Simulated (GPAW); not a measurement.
## Core-hole calculation of the P K edge in zinc-blende (GaP)₁₋ₓ(InP)ₓ at x = 1

Aim: the P K edge in zinc-blende (GaP)₁₋ₓ(InP)ₓ at x = 1, one member of a composition series.

Method: X-ray absorption from dipole matrix elements to empty bands, plane-wave PAW LDA, in GPAW 26.7.0.

## Step 1: Set-up

The structure is cubic, space group F-43m (No. 216). The conventional cell has a = 5.869 Å, b = 5.869 Å, c = 5.869 Å, α = 90.00°, β = 90.00°, γ = 90.00°. Nearest to In lie 4 P at 2.54 Å. Nearest to P lie 4 In at 2.54 Å. 16-atom zinc-blende cell, 8 of 8 Ga sites taken by In at random, lattice constants typed for the ends and interpolated (Vegard). Farther neighbours are not listed.

Structure file:

```xyz
16
Lattice="0.0000 5.8690 5.8690 5.8690 0.0000 5.8690 5.8690 5.8690 0.0000" Properties=species:S:1:pos:R:3 pbc="T T T"
In    0.0000    0.0000    0.0000
P     1.4672    1.4672    1.4672
In    2.9345    2.9345    0.0000
P     4.4017    4.4017    1.4672
In    2.9345    0.0000    2.9345
P     4.4017    1.4672    4.4017
In    5.8690    2.9345    2.9345
P     7.3362    4.4017    4.4017
In    0.0000    2.9345    2.9345
P     1.4672    4.4017    4.4017
In    2.9345    5.8690    2.9345
P     4.4017    7.3362    4.4017
In    2.9345    2.9345    5.8690
P     4.4017    4.4017    7.3362
In    5.8690    5.8690    5.8690
P     7.3362    7.3362    7.3362
```

## Step 2: Ground state of the crystal

A plain self-consistent run shows whether there is a gap, which decides the set-up of the core-hole run.

scf.py reads:

```python
import numpy as np
from ase import Atoms
from ase.parallel import parprint, paropen
from gpaw import GPAW, PW, FermiDirac, Mixer, MixerDif, setup_paths
from gpaw.test import gen
setup_paths.insert(0, '.')
gen('P', name='nch1s', xcname='LDA', corehole=(1, 0, 0), write_xml=True)
from gpaw.mpi import world
world.barrier()

atoms = Atoms('InPInPInPInPInPInPInPInP',
    cell=[[0, 5.869, 5.869],
     [5.869, 0, 5.869],
     [5.869, 5.869, 0]],
    scaled_positions=[[0, 0, 0],
     [0.125, 0.125, 0.125],
     [0, 0, 0.5],
     [0.125, 0.125, 0.625],
     [0, 0.5, 0],
     [0.125, 0.625, 0.125],
     [0, 0.5, 0.5],
     [0.125, 0.625, 0.625],
     [0.5, 0, 0],
     [0.625, 0.125, 0.125],
     [0.5, 0, 0.5],
     [0.625, 0.125, 0.625],
     [0.5, 0.5, 0],
     [0.625, 0.625, 0.125],
     [0.5, 0.5, 0.5],
     [0.625, 0.625, 0.625]],
    pbc=True)
atoms.calc = calc = GPAW(legacy_gpaw=True, mode=PW(400, force_complex_dtype=True), xc='LDA', setups={1: 'nch1s'},
    kpts={'size': (4, 4, 4), 'gamma': True}, occupations=FermiDirac(0.05),
    charge=0, mixer=Mixer(0.1, 5, 50), maxiter=150,
    convergence={'density': 0.0001, 'eigenstates': 1e-6}, txt='scf.txt')
energy = atoms.get_potential_energy() + calc.get_reference_energy()
ef = calc.get_fermi_level()
out = dict(energy=energy, fermi=ef, forces=atoms.get_forces().tolist())
parprint(f'all-electron energy {energy:.4f} eV, Fermi level {ef:.4f} eV')
ev = np.array([[calc.get_eigenvalues(k, s) for k in range(len(calc.get_ibz_k_points()))] for s in range(calc.get_number_of_spins())])
out['homo'], out['lumo'], out['counts'] = ev[ev < ef].max(), ev[ev > ef].min(), sorted(set((ev < ef).sum((0, 2)).tolist()))
out['filled'] = (ev[:, 0] < ef).sum(1).tolist()
import json
with paropen('out.json', 'w') as f:
    json.dump(out, f)
```

Started as:

```bash
> OMP_NUM_THREADS=1 mpirun -n 4 gpaw python scf.py
```

Numbers of over 12 decimals in the logs are rounded to 6 here.

Log:

```text
Input parameters:
  convergence: {density: 0.0001,
                eigenstates: 1e-06}
  kpts: {gamma: True,
         size: (4, 4, 4)}
  maxiter: 150
  mixer: {backend: pulay,
          beta: 0.1,
          method: separate,
          nmaxold: 5,
          weight: 50}
  mode: {ecut: 400.0,
         force_complex_dtype: True,
         name: pw}
  occupations: {fixmagmom: False,
                name: fermi-dirac,
                width: 0.05}
  setups: {1: nch1s}

Initialize ...

[... PAW data sets ...]

Reference energy: -1352855.169835  # eV

Spin-paired calculation

[... convergence settings ...]
Symmetries present (total): 6
  [... symmetry matrices ...]

64 k-points: 4 x 4 x 4 Monkhorst-Pack grid + [1/8,1/8,1/8]
13 k-points in the irreducible part of the Brillouin zone
       k-points in crystal coordinates                weights
   0:     0.00000000    0.00000000    0.00000000          1/64
   1:     0.25000000    0.00000000   -0.25000000          6/64
   2:     0.25000000    0.00000000    0.00000000          6/64
   3:     0.25000000    0.25000000   -0.25000000          6/64
   4:     0.25000000    0.25000000    0.00000000          6/64
   5:     0.25000000    0.25000000    0.25000000          2/64
   6:     0.50000000    0.00000000    0.00000000          3/64
   7:     0.50000000    0.25000000   -0.25000000          6/64
   8:     0.50000000    0.25000000    0.00000000         12/64
   9:     0.50000000    0.25000000    0.25000000          6/64
          ...
  12:     0.50000000    0.50000000    0.50000000          1/64

Wave functions: Plane wave expansion
  Cutoff energy: 400.000 eV
  Number of coefficients (min, max): 7312, 7391
  Pulay-stress correction: 0.000000 eV/Ang^3 (de/decut=0.000000)
  Using FFTW library
  Wavefunction extrapolation:
    Improved wavefunction reuse through dual PAW basis

Occupation numbers: Fermi-Dirac:
  width: 0.0500  # eV

Eigensolver
   Davidson(niter=2)

Densities:
  Coarse grid: 40*40*40 grid
  Fine grid: 80*80*80 grid
  Total Charge: 0.000000

Density mixing:
  Method: separate
  Backend: pulay
  Linear mixing parameter: 0.1
  old densities: 5
  Width of damping distribution: 1.1
  Damping of long wavelength oscillations: 50

[... Hamiltonian set-up ...]
Number of atoms: 16
Number of atomic orbitals: 104
Number of bands in calculation: 91
Number of valence electrons: 144
Bands to converge: occupied

... initialized

Initializing position-dependent things.

Density initialized from atomic densities
Creating initial wave functions:
  91 bands from LCAO basis set

                              P

                     P   In
                       P
                In
              P             P
                  In
                   P
         In            In
                     P
              In
            P   In

       In

Atomic positions and initial magnetic moments

Positions:
   0 In     0.000000    0.000000    0.000000    ( 0.0000,  0.0000,  0.0000)
   1 P      1.467250    1.467250    1.467250    ( 0.0000,  0.0000,  0.0000)
   2 In     2.934500    2.934500    0.000000    ( 0.0000,  0.0000,  0.0000)
   3 P      4.401750    4.401750    1.467250    ( 0.0000,  0.0000,  0.0000)
   4 In     2.934500    0.000000    2.934500    ( 0.0000,  0.0000,  0.0000)
   5 P      4.401750    1.467250    4.401750    ( 0.0000,  0.0000,  0.0000)
   6 In     5.869000    2.934500    2.934500    ( 0.0000,  0.0000,  0.0000)
[...]
13 P      4.401750    4.401750    7.336250    ( 0.0000,  0.0000,  0.0000)
  14 In     5.869000    5.869000    5.869000    ( 0.0000,  0.0000,  0.0000)
  15 P      7.336250    7.336250    7.336250    ( 0.0000,  0.0000,  0.0000)

Unit cell:
           periodic     x           y           z      points  spacing
  1. axis:    yes    0.000000    5.869000    5.869000    40     0.1694
  2. axis:    yes    5.869000    0.000000    5.869000    40     0.1694
  3. axis:    yes    5.869000    5.869000    0.000000    40     0.1694

  Lengths:   8.300019   8.300019   8.300019
  Angles:   60.000000  60.000000  60.000000

Effective grid spacing dv^(1/3) = 0.1849

iter:   1   -80.897112
iter:   2   -79.851339   -1.71  -1.13
iter:   3   -78.146860   -1.55  -1.20
iter:   4   -78.090745   -3.24  -1.57
iter:   5   -78.045576   -2.95  -1.66
iter:   6   -78.017059   -3.30  -2.41
iter:   7   -78.018468c  -4.23  -2.59
iter:   8   -78.015187c  -4.68  -2.65
iter:   9   -78.014332c  -5.25  -2.97
iter:  10   -78.013922c  -5.13  -3.24
iter:  11   -78.013925c  -6.40c -4.20c

Converged after 11 iterations.

Dipole moment: (-22.185061, -22.185061, -22.185061) |e|*Ang

Energy contributions relative to reference atoms: (reference = -1352855.169835)

Kinetic:       +161.766393
Potential:     -150.834680
External:        +0.000000
XC:             -91.225355
Entropy (-ST):   -0.000365
Local:           +2.279898
SIC:             +0.000000
--------------------------
Free energy:    -78.014108
Extrapolated:   -78.013925

Showing only first 2 kpts
 Kpt  Band  Eigenvalues  Occupancy
  0    70      4.63115    1.98824
  0    71      4.63115    1.98824
  0    72      5.08171    0.04043
  0    73      5.92212    0.00000

  1    70      3.52178    2.00000
  1    71      4.38697    1.99991
  1    72      6.77176    0.00000
  1    73      6.83592    0.00000

Fermi level: 4.88766

Gap: 0.451 eV
Transition (v -> c):
  (s=0, k=0, n=71, [0.00, 0.00, 0.00]) -> (s=0, k=0, n=72, [0.00, 0.00, 0.00])
No difference between direct/indirect transitions

Forces in eV/Ang:
  0 In   -0.00003   -0.00003   -0.00003
  1 P    -0.00015   -0.00015   -0.00015
  2 In   -0.00000   -0.00000    0.00001
  3 P    -0.00029   -0.00029   -0.00011
  4 In   -0.00000    0.00001   -0.00000
  5 P    -0.00029   -0.00011   -0.00029
  6 In   -0.00012    0.00001    0.00001
[...]
13 P    -0.00028   -0.00028   -0.00038
 14 In   -0.00008   -0.00008   -0.00008
 15 P    -0.00035   -0.00035   -0.00035
Scalar-relativistic atomic LDA calculation for P (Phosphorus, Z=15)
Core hole in 1s state (1s occupation: 2.0)
450 radial gridpoints.
|------------------------------------------------|
|------------------------------------------------|
[... the atom generator's iteration count ...]

Energy contributions:
-------------------------
Kinetic:     +341.479749
XC:           -21.839194
Potential:   -660.402537
-------------------------
Total:       -340.761981

state      eigenvalue         ekin         rmax
-----------------------------------------------
1s^2.0 :   -76.281580   106.327718        0.068
2s^2.0 :    -6.362337    15.621703        0.420
2p^6.0 :    -4.575935    14.804944        0.354
3s^2.0 :    -0.515028     2.181743        1.565
3p^3.0 :    -0.205646     1.462587        1.827
-----------------------------------------------
(units: Bohr and Hartree)

Generating PAW setup
Kinetic energy of the core from tauc = 333.550059
Cutoffs:
rc(s)=1.800
rc(p)=1.800
rc(d)=1.800
rc(vbar)=1.620
rc(comp)=1.800
rc(nct)=1.800

Kinetic energy of the core states: 332.728503
Charge: 0.0
Core electrons: 10.0
Valence electrons: 5.0
Pseudo-core charge: 0.181656
Shape function alpha=3.086
Pseudo-electron charge 5.454854
state    eigenvalue         norm
--------------------------------
3s(2) :    -0.515028     1.126397
*s    :     0.484972
3p(3) :    -0.205646     1.006802
*p    :     0.794354
*d    :     0.000000
--------------------------------

Diagonalizing with gridspacing h=0.050

state   all-electron     PAW
-------------------------------
3s:      -0.515028    -0.515337
3p:      -0.205646    -0.205904
*d:                    0.038554
*f:                    0.072541
-------------------------------
all-electron energy -1352933.1838 eV, Fermi level 4.8877 eV
```

It took 44 s on 4 MPI ranks of INTEL XEON PLATINUM 8581C at 2.30GHz (Emerald Rapids), shared host; peak memory 0.37 GiB.

The mesh shows a gap of 0.45 eV. The excited electron is kept all the same, so that all members of the series, with or without a gap, are treated alike.

## Step 3: Reference energy of the cell

The photon energy needs a difference of total energies, so the cell and mesh of the coming hole run are first run without a hole.

Edit scf.py of step 2 so:

```diff
@@ -32,3 +32,3 @@
 atoms.calc = calc = GPAW(legacy_gpaw=True, mode=PW(400, force_complex_dtype=True), xc='LDA', setups={1: 'nch1s'},
-    kpts={'size': (4, 4, 4), 'gamma': True}, occupations=FermiDirac(0.05),
+    kpts={'size': (3, 3, 3), 'gamma': True}, occupations=FermiDirac(0.02),
     charge=0, mixer=Mixer(0.1, 5, 50), maxiter=150,
```

Log:

```text
Input parameters:
  convergence: {density: 0.0001,
                eigenstates: 1e-06}
  kpts: {gamma: True,
         size: (3, 3, 3)}
  maxiter: 150
  mixer: {backend: pulay,
          beta: 0.1,
          method: separate,
          nmaxold: 5,
          weight: 50}
  mode: {ecut: 400.0,
         force_complex_dtype: True,
         name: pw}
  occupations: {fixmagmom: False,
                name: fermi-dirac,
[...]
3s(2) :    -0.515028     1.126397
*s    :     0.484972
3p(3) :    -0.205646     1.006802
*p    :     0.794354
*d    :     0.000000
--------------------------------

Diagonalizing with gridspacing h=0.050

state   all-electron     PAW
-------------------------------
3s:      -0.515028    -0.515337
3p:      -0.205646    -0.205904
*d:                    0.038554
*f:                    0.072541
-------------------------------
all-electron energy -1352933.0827 eV, Fermi level 4.8725 eV
[key lines of the parts left out:]
Converged after 11 iterations.
Dipole moment: (-22.152826, -22.152826, -22.152826) |e|*Ang
Free energy:    -77.912882
Fermi level: 4.87253
```

Wall time 21 s (4 MPI ranks); peak memory 0.28 GiB.

Reference energy: -1352933.083 eV with the cores included.

(Continued in part 2 of 2.)

[Banner, clock and machine lines of the logs are left out without a mark of their own.]

[Logs are printed without paths, hosts, clocks, repeated set-up lines and the standing remarks that a program may print on its own settings, such as how far it seeks lower states.]

[Hosts, paths, dates, database ids (printed as entryN), source tags and the programs' standing remarks are cut or masked in the printed files.]

[Lists of maxima count a maximum above −3 eV only where it reaches 4 % of the highest in the window and stands out from its surroundings by 2 % of it (1.5 % where it reaches 55 %); shoulders and weaker maxima are passed over, and of the rest the first, up to two pre-edge ones and the few strongest are named.]
